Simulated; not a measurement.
# BSe (built on the sites of a database entry of GaS): phonons and vibrational spectra, part 2 of 3

Aim: the vibrations of BSe (built on the sites of a database entry of GaS), their spectra, and whether the structure is stable.

DFT PBEsol, scalar-relativistic, plane waves, PAW.

So far. Step 4 (Tight relaxation, k-mesh 9×9×9): The largest force component left is 0.37 meV/Å and the pressure is 0.000 GPa, within the tolerances set. The cell now holds 16.61 Å³/atom.

The structure was built from a prototype and need not be the compound's stable phase.

**5. A first phonon run**

The phonons are first tried on the mesh that the gap suggested.

input.yaml reads:

```yaml
crystal:
  lattice:
    - [1.6192364932, 0.9348666252, 7.3170527374]
    - [-1.6192364932, 0.9348666252, 7.3170527374]
    - [0.0, -1.8697332504, 7.3170527374]
  atoms:
    - { symbol: B, position: [0.9617314164, 0.9617314164, 0.9617314164] }
    - { symbol: B, position: [0.0382685836, 0.0382685836, 0.0382685836] }
    - { symbol: Se, position: [0.2530146411, 0.2530146411, 0.2530146411] }
    - { symbol: Se, position: [0.7469853589, 0.7469853589, 0.7469853589] }
kpoints:
  mp_grid: { grid: [9, 9, 9] }
hamiltonian:
  xc: pbesol
scf:
  occupations: { method: fixed }
output:
  eigenvalues: true
phonons:
  method: dfpt
  dielectric: true
  rigid_motions: translations
```

Command:

```bash
dft run input.yaml --threads 8 --pin off --max-ram 14336MiB --backend cpu --events-out ev --progress --plain --runs-dir out
```

Numbers of over 12 decimals in the logs are rounded to 6 here.

What it wrote:

```text
[...]
Crystal: 4 atoms, lattice volume = 66.458 Å³
Basis set: ecut = 420 eV, 1333 PW (Γ), exchange–correlation on 108×108×108 points (8 copies of the dense FFT grid, shifted against one another)
Bands: 23, of which v1, the nominal top of the filled ones, is band 19 counted from 1 (18 counted from 0)
Symmetry: 12 space group operations
k-points: 205 of 729 (irreducible under 2 space group operations, time reversal used)
[...]
optical modes at Γ + LO–TO along q̂ = [1.0000, 0.0000, 0.0000]:
      ω (cm⁻¹)  modes    IR ((D/Å)²/amu)
[...]
optical modes at Γ + LO–TO along q̂ = [0.0000, 1.0000, 0.0000]:
      ω (cm⁻¹)  modes    IR ((D/Å)²/amu)
[...]
optical modes at Γ + LO–TO along q̂ = [0.0000, 0.0000, 1.0000]:
      ω (cm⁻¹)  modes    IR ((D/Å)²/amu)
[...]
552.37      2             8.2280
        592.66      2             0.0000
        596.16      1             0.0131
       1033.25      1             0.0000
[key lines of the parts left out:]
SCF converged after 8 iterations
Free energy (F): -11154.419345 eV
Fermi energy:    8.072987 eV
```

Wall time 3.4 min (8 threads of Arm Neoverse N1, shared host); peak memory 1.8 GiB; 26 min of CPU time.

Numbers from this step:

| Item | Value |
| --- | --- |
| sum-rule residual before enforcement | 1.02e-4 eV/Å² |
| miss of the charge sum rule | 0.01213 e |
| estimated error of the dielectric tensor | 0.03625 |
| estimated error of the Born charges | 0.02101 e |
| point group | -3m |
| highest optical mode at the zone centre (no LO-TO term) | 1033 cm⁻¹ |
| lowest optical zone-centre mode | 126.2 cm⁻¹ |
| mean high-frequency dielectric constant | 7.049 |
| largest Born charge (third of the trace) | 0.6311 e |
| mean static dielectric constant | 7.338 |
| top of the zone-centre spectrum with the field | 1033 cm⁻¹ |

The highest optical mode at Γ without the field comes at 1033.2 cm⁻¹, but the log warns of the mesh: “the force constants stand on the 9×9×9 k-mesh, whose period is 12.26 times the interband length at k = (0.4444, 0.4444, 0.4444), direct gap 3.326 eV, under 14: take them and everything formed from them as unconverged”.

**6. Tight relaxation, k-mesh 12×12×12**

The k mesh is raised to 12×12×12 since a zone-centre run on the first mesh warned that it was too coarse for the force constants, and the cell is relaxed again on it.

input.yaml, the sections that differ from step 5:

```yaml
kpoints:
  mp_grid: { grid: [12, 12, 12] }
output:
  forces: true
  stress: true
  eigenvalues: true
relax:
  adjacent_minimum: "off"
  f_tol: 0.001
  max_steps: 60
  cell: { stress_tol: 0.01 }
# crystal, hamiltonian, scf: as in step 5
# phonons: removed
```

What it wrote:

```text
[...]
Crystal: 4 atoms, lattice volume = 66.458 Å³
Basis set: ecut = 420 eV, 1333 PW (Γ), FFT grids on a1−a3, a2−a3, a3, exchange–correlation on 48×48×108 points (8 copies of the dense FFT grid, shifted against one another)
Bands: 23, of which v1, the nominal top of the filled ones, is band 19 counted from 1 (18 counted from 0)
Symmetry: 12 space group operations
[...]
--- Relaxed structure (3 steps of the walk, 2 accepted, 1 SCFs on fresh bases) ---
[...]
cell:  # Å, volume = 66.4474 Å³
    - [1.619167, 0.934827, 7.316512]
    - [-1.619167, 0.934827, 7.316512]
    - [0, -1.869654, 7.316512]
  atoms:
    - { symbol: B, position: [0.961729, 0.961729, 0.961729] }
    - { symbol: B, position: [0.038271, 0.038271, 0.038271] }
    - { symbol: Se, position: [0.253002, 0.253002, 0.253002] }
    - { symbol: Se, position: [0.746998, 0.746998, 0.746998] }
[key lines of the parts left out:]
SCF converged after 5 iterations
Free energy (F): -11154.420759 eV
Fermi energy:    8.108830 eV
P = ⅓ Tr σ = -0.0018 GPa (-0.018 kbar)
```

The job ended after 14 s (8 threads; peak memory 0.59 GiB; 1.8 min of CPU time).

Little changed from the start: no atom moved by 0.005 Å and no cell edge by 0.1 %.

Numbers from this step:

```yaml
pressure: -0.001800 GPa
gap_on_the_k_mesh: 1.933 eV
direct_gap_on_mesh: 2.983 eV
```

The largest force component left is 0.21 meV/Å and the pressure is -0.002 GPa, within the tolerances set. The cell now holds 16.61 Å³/atom.

**7. Zone-centre response**

The zone centre is the only wavevector solved here; it holds the modes that light can see, as far as symmetry allows. The response to a homogeneous field gives the Born charges and the dielectric tensor.

input.yaml reads:

```yaml
crystal:
  lattice:
    - [1.6191674879, 0.934826785, 7.3165117726]
    - [-1.6191674879, 0.934826785, 7.3165117726]
    - [0.0, -1.86965357, 7.3165117726]
  atoms:
    - { symbol: B, position: [0.9617292197, 0.9617292197, 0.9617292197] }
    - { symbol: B, position: [0.0382707803, 0.0382707803, 0.0382707803] }
    - { symbol: Se, position: [0.2530022972, 0.2530022972, 0.2530022972] }
    - { symbol: Se, position: [0.7469977028, 0.7469977028, 0.7469977028] }
kpoints:
  mp_grid: { grid: [12, 12, 12] }
hamiltonian:
  xc: pbesol
scf:
  occupations: { method: fixed }
output:
  eigenvalues: true
phonons:
  method: dfpt
  dielectric: true
  rigid_motions: translations
```

What it wrote:

```text
[...]
Crystal: 4 atoms, lattice volume = 66.447 Å³
Basis set: ecut = 420 eV, 1333 PW (Γ), exchange–correlation on 108×108×108 points (8 copies of the dense FFT grid, shifted against one another)
Bands: 23, of which v1, the nominal top of the filled ones, is band 19 counted from 1 (18 counted from 0)
Symmetry: 12 space group operations
k-points: 476 of 1728 (irreducible under 2 space group operations, time reversal used)
[...]
SCF iter   1: F=—  HF=-11154.427711 eV  |F-HF|=—  |Δ(HF+E_count)|=         —  Δρ=4.91e-3  dr2=2.83e-2  ethr=1.77e-3  ⟨swp⟩=5.0  Hψ=42990  notcnv=0  defer=931
[...]
SCF iter   8: F=-11154.420759 eV  HF=-11154.420759 eV  |F-HF|=1.13e-10  |Δ(HF+E_count)|=   1.79e-9  Δρ=3.66e-7  dr2=3.67e-11  ethr=1.00e-12  ⟨swp⟩=8.4  Hψ=63009  notcnv=0
SCF 1 converged in 8 iterations: F = -11154.420759 eV  dr2 = 3.67e-11
[...]
Bands: 20, of which v1, the nominal top of the filled ones, is band 19 counted from 1 (18 counted from 0)
k-points: 182 of 1728
[...]
Eigensolver: Dense (182 Hₖ)
SCF iter   1: F=—  HF=-11154.414066 eV  |F-HF|=—  |Δ(HF+E_count)|=         —  Δρ=1.03e-4  dr2=1.48e-6  ethr=1.00e-1
[...]
SCF iter   4: F=-11154.414068 eV  HF=-11154.414068 eV  |F-HF|=1.24e-8  |Δ(HF+E_count)|=   9.58e-8  Δρ=9.65e-6  dr2=5.95e-8  ethr=1.44e-9
SCF 1 converged in 4 iterations: F = -11154.414068 eV  dr2 = 5.95e-8
[...]
SCF converged after 8 iterations
Free energy (F): -11154.420759 eV
[...]
Internal energy: -11154.420759 eV  (E = F + TS)
E sigma→0 (E₀):  -11154.420759 eV
Fermi energy:    8.108831 eV
[...]
--- Band table (eV; the first three rows and the last of 476) ---
  k-point 0: bands = [... 15 lower, 6.5365, 6.7668, 7.2762, 7.2762, 11.4003, 11.4003, 11.6647, 11.6759]
  k-point 1: bands = [... 15 lower, 6.2734, 6.4551, 6.8852, 7.0916, 11.0377, 11.6605, 12.1354, 12.4583]
  k-point 2: bands = [... 15 lower, 5.2244, 5.7070, 6.6252, 6.9010, 10.5500, 11.8698, 12.2532, 13.4727]
  k-point 475: bands = [... 15 lower, 6.5206, 7.3002, 7.3002, 8.1088, 11.4010, 11.4010, 11.6159, 11.6649]
[...]
ASR residual: 9.952e-5 → 0.000e0 eV/Å²; symmetrization residual: 2.690e-6 eV/Å²
  ASR residual per site (eV/Å²): 3.02e-5 3.02e-5 9.95e-5 9.95e-5
[...]
ε∞ (high-frequency dielectric tensor):
        8.370343     0.000000     0.000000
        0.000000     8.370343    -0.000000
        0.000000    -0.000000     4.410916
  ε⁰ (static dielectric tensor: ions relaxed, cell fixed):
        8.803272    -0.000000    -0.000000
       -0.000000     8.803272    -0.000000
       -0.000000    -0.000000     4.412106
  ε⁰ − ε∞ (ionic part):
        0.432929    -0.000000    -0.000000
       -0.000000     0.432929    -0.000000
       -0.000000    -0.000000     0.001189
[...]
Born effective charges Z* (e; rows j = field, columns β = displacement):
    site 0:
         0.92052    0.00000    0.00000
        -0.00000    0.92052   -0.00000
        -0.00000   -0.00000    0.05208
    site 1:
         0.92052    0.00000    0.00000
         0.00000    0.92052   -0.00000
         0.00000   -0.00000    0.05208
    site 2:
        -0.92052    0.00000    0.00000
        -0.00000   -0.92052    0.00000
        -0.00000    0.00000   -0.05208
    site 3:
        -0.92052    0.00000    0.00000
        -0.00000   -0.92052    0.00000
        -0.00000    0.00000   -0.05208
  Z* charge neutrality: 1.240e-2 e pre-enforcement
[...]
optical modes at Γ without the LO–TO term, one row a degenerate level:
      ω (cm⁻¹)  modes    IR ((D/Å)²/amu)
        126.24      2             0.0000
        193.39      1             0.0000
        552.15      2             8.2239
        592.49      2             0.0000
        596.08      1             0.0132
       1033.19      1             0.0000
  optical modes at Γ + LO–TO along q̂ = [1.0000, 0.0000, 0.0000]:
      ω (cm⁻¹)  modes    IR ((D/Å)²/amu)
        126.24      2             0.0000
        193.39      1             0.0000
        552.15      1             4.1119
        566.25      1             4.1119
        592.49      2             0.0000
        596.08      1             0.0132
       1033.19      1             0.0000
  optical modes at Γ + LO–TO along q̂ = [0.0000, 1.0000, 0.0000]:
      ω (cm⁻¹)  modes    IR ((D/Å)²/amu)
        126.24      2             0.0000
        193.39      1             0.0000
        552.15      1             4.1119
        566.25      1             4.1119
        592.49      2             0.0000
        596.08      1             0.0132
       1033.19      1             0.0000
  optical modes at Γ + LO–TO along q̂ = [0.0000, 0.0000, 1.0000]:
      ω (cm⁻¹)  modes    IR ((D/Å)²/amu)
        126.24      2             0.0000
        193.39      1             0.0000
        552.15      2             8.2239
        592.49      2             0.0000
        596.16      1             0.0132
       1033.19      1             0.0000
```

Run time: 6.7 min. Hardware: 8 threads; peak memory 3.3 GiB; 51 min of CPU time.

Numbers from this step:

* sum-rule residual before enforcement: 9.95e-5 eV/Å²
* miss of the charge sum rule: 0.01240 e
* estimated error of the dielectric tensor: 0.03617
* estimated error of the Born charges: 0.02121 e
* mean high-frequency dielectric constant: 7.050
* largest Born charge (third of the trace): 0.6310 e
* mean static dielectric constant: 7.340

Without the LO-TO term. Patterns of degenerate modes are one choice out of their space. The modes at Γ (shares of kinetic energy by element, %):

```csv
mode,frequency (cm⁻¹),symmetry,B %,Se %
1,0.0,acoustic,12,88
2,0.0,acoustic,12,88
3,0.0,acoustic,12,88
4,126.2,Eg,6,94
5,126.2,Eg,6,94
6,193.4,A1g,1,99
7,552.1,Eu,88,12
8,552.1,Eu,88,12
9,592.5,Eg,94,6
10,592.5,Eg,94,6
11,596.1,A2u,88,12
12,1033.2,A1g,99,1
```

Displacements in mode 4 (126.2 cm⁻¹), the largest set to 1:
```
B1   0.71 -0.01  0.00
B2  -0.71  0.01  0.00
Se3  1.00 -0.02  0.00
Se4 -1.00  0.02  0.00
```

Displacements in mode 6 (193.4 cm⁻¹), the largest set to 1:
```
B1   0.00  0.00  0.26
B2   0.00  0.00 -0.26
Se3  0.00  0.00  1.00
Se4  0.00  0.00 -1.00
```

Optical modes at the zone centre, without and with the macroscopic field of the longitudinal modes; each column is sorted by frequency, so a row need not hold one and the same mode. Modes with and without the field, by row:

```csv
rank among optical modes,no field (cm⁻¹),"q along (1, 0, 0) (cm⁻¹)","q along (0, 0, 1) (cm⁻¹)"
1,126.2,126.2,126.2
2,126.2,126.2,126.2
3,193.4,193.4,193.4
4,552.1,552.1,552.1
5,552.1,566.2,552.1
6,592.5,592.5,592.5
7,592.5,592.5,592.5
8,596.1,596.1,596.2
9,1033,1033,1033
```

Born charge (rows field, columns displacement) (e), principal values of the symmetric part by kind of site:

```csv
atom,atoms with these values,low,middle,high,mean
B1,2,0.0521,0.9205,0.9205,0.6310
Se3,2,-0.9205,-0.9205,-0.0521,-0.6310
```

In full for B1:

```
0.9205 0.0000 0.0000
0.0000 0.9205 0.0000
0.0000 0.0000 0.0521
```

High-frequency dielectric tensor:

```
8.37 0.00 0.00
0.00 8.37 0.00
0.00 0.00 4.41
```

Static dielectric tensor (ions relaxed, fixed cell):

```
8.80 0.00 0.00
0.00 8.80 0.00
0.00 0.00 4.41
```

Transverse modes. Infrared lines, with heights relative to the strongest:

```csv
position (cm⁻¹),label,relative intensity
126,Eg,0.0
193,A1g,0.0
552,Eu,100
592,Eg,0.0
596,A2u,0.2
1033,A1g,0.0
```

Before it was imposed, the acoustic sum rule was missed by 1.0e-4 eV/Å² and the charge sum rule by 0.012 e. Small misses are needed for a sound result but don't prove that mesh and cutoff are converged. Against the first mesh the highest mode moved by -0.1 cm⁻¹. The lowest optical mode is real, 126 cm⁻¹.

(Continued in part 3 of 3.)

[Logs are printed without paths, hosts, clocks, repeated set-up lines and the standing remarks that a program may print on its own settings, such as how far it seeks lower states.]

[Hosts, paths, dates, database ids (printed as entryN), source tags and the programs' standing remarks are cut or masked in the printed files.]
